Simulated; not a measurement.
# Static equation of state of random alloy of the diamond Si-C (dilute carbon) line, x = 0.0625 (64 atoms)

The cell holds 64 atoms: 4 C and 60 Si. Its edges and angles: a = 10.737 Å, b = 10.737 Å, c = 10.739 Å, α = 90.0°, β = 90.0°, γ = 89.9°. It derives from Si (diamond Si-C (dilute carbon)) and C, repeated 2×2×2. The starting structure: Diamond Si-C (dilute carbon): 64 atoms, 4 of 64 Si sites given to C at random, cell and internal coordinates interpolated linearly between the end members (Vegard's rule); not relaxed, displaced by a Gaussian of 0.02 Å. Lattice constants are starting values near those of PBE.

Calculated with an electronic-structure code: Kohn-Sham DFT, revPBE, PAW (set soft_2), plane waves; cutoff 420 eV, Γ point, fixed occupations. Cell and atoms were relaxed first, to V0 = 19.344 Å³ an atom at a residual P0 = 0.005 GPa. The cell was then scaled evenly, and the atoms were relaxed at each volume.

```
volume (Å³/atom)  pressure (GPa)
          17.410           11.51
          18.183               ?
          18.764           3.014
          19.924          -2.572
          20.505          -4.770
```

Task: Fit the third-order Birch–Murnaghan equation to the rows given and interpolate to the withheld row.

Worked fit:

Take the Eulerian strain f = ½[(V0/V)^(2/3) − 1] and the normalised pressure F = (P − P0) / [3f(1 + 2f)^(5/2)]. The third-order Birch–Murnaghan equation is then the line F = B0 + (3/2)B0(B′ − 4) f, so u = f and v = F.

| u = f | v = F (GPa) |
| --- | --- |
| 0.0363827 | 88.4153 |
| 0.0102567 | 92.9637 |
| -0.00975648 | 92.4677 |
| -0.0190507 | 92.0635 |

With n = 4: mean u = 0.00445807, mean v = 91.4775, Σ(u − ū)² = 0.0018075, Σ(u − ū)(v − v̄) = -0.11699. Slope b = -0.11699 / 0.0018075 = -64.727; intercept a = v̄ − b ū = 91.766.

So B0 = a = 91.8 GPa and B′ = 4 + 2b/(3a) = 3.53. At the withheld volume f = 0.02106, F = a + b f = 90.40 GPa, and P = P0 + 3f(1 + 2f)^(5/2) F.

Prediction at 18.183: 6.336 GPa. The run gave 6.516 GPa, so the fit is low by 0.18 GPa (2.8 % of the value).

Among the rows given, the largest miss of the fit is at 17.410, by 0.13 GPa (0.80 % of the range of the table).

Limits: Static cells at zero temperature; the cell shape is held. The program notes that the SCF threshold of these relaxations is loose for the stress. Only the Γ point is sampled, in a cell whose shortest periodic width is 11 Å.

Wall times in the study that this comes from, which may hold more runs than are used here (revPBE, Si15C, 64 atoms, k-mesh 1×1×1, cutoff 420 eV), all on 4 threads of Arm Neoverse V1, shared host:

| run | runs | wall time |
| --- | --- | --- |
| SCF and DOS | 1 | 10 s |
| relaxation of atoms | 5 | 20 to 44 s each |

[Logs are printed without paths, hosts, clocks, repeated set-up lines and the standing remarks that a program may print on its own settings, such as how far it seeks lower states.]

[Hosts, paths, dates, database ids (printed as entryN), source tags and the programs' standing remarks are cut or masked in the printed files.]
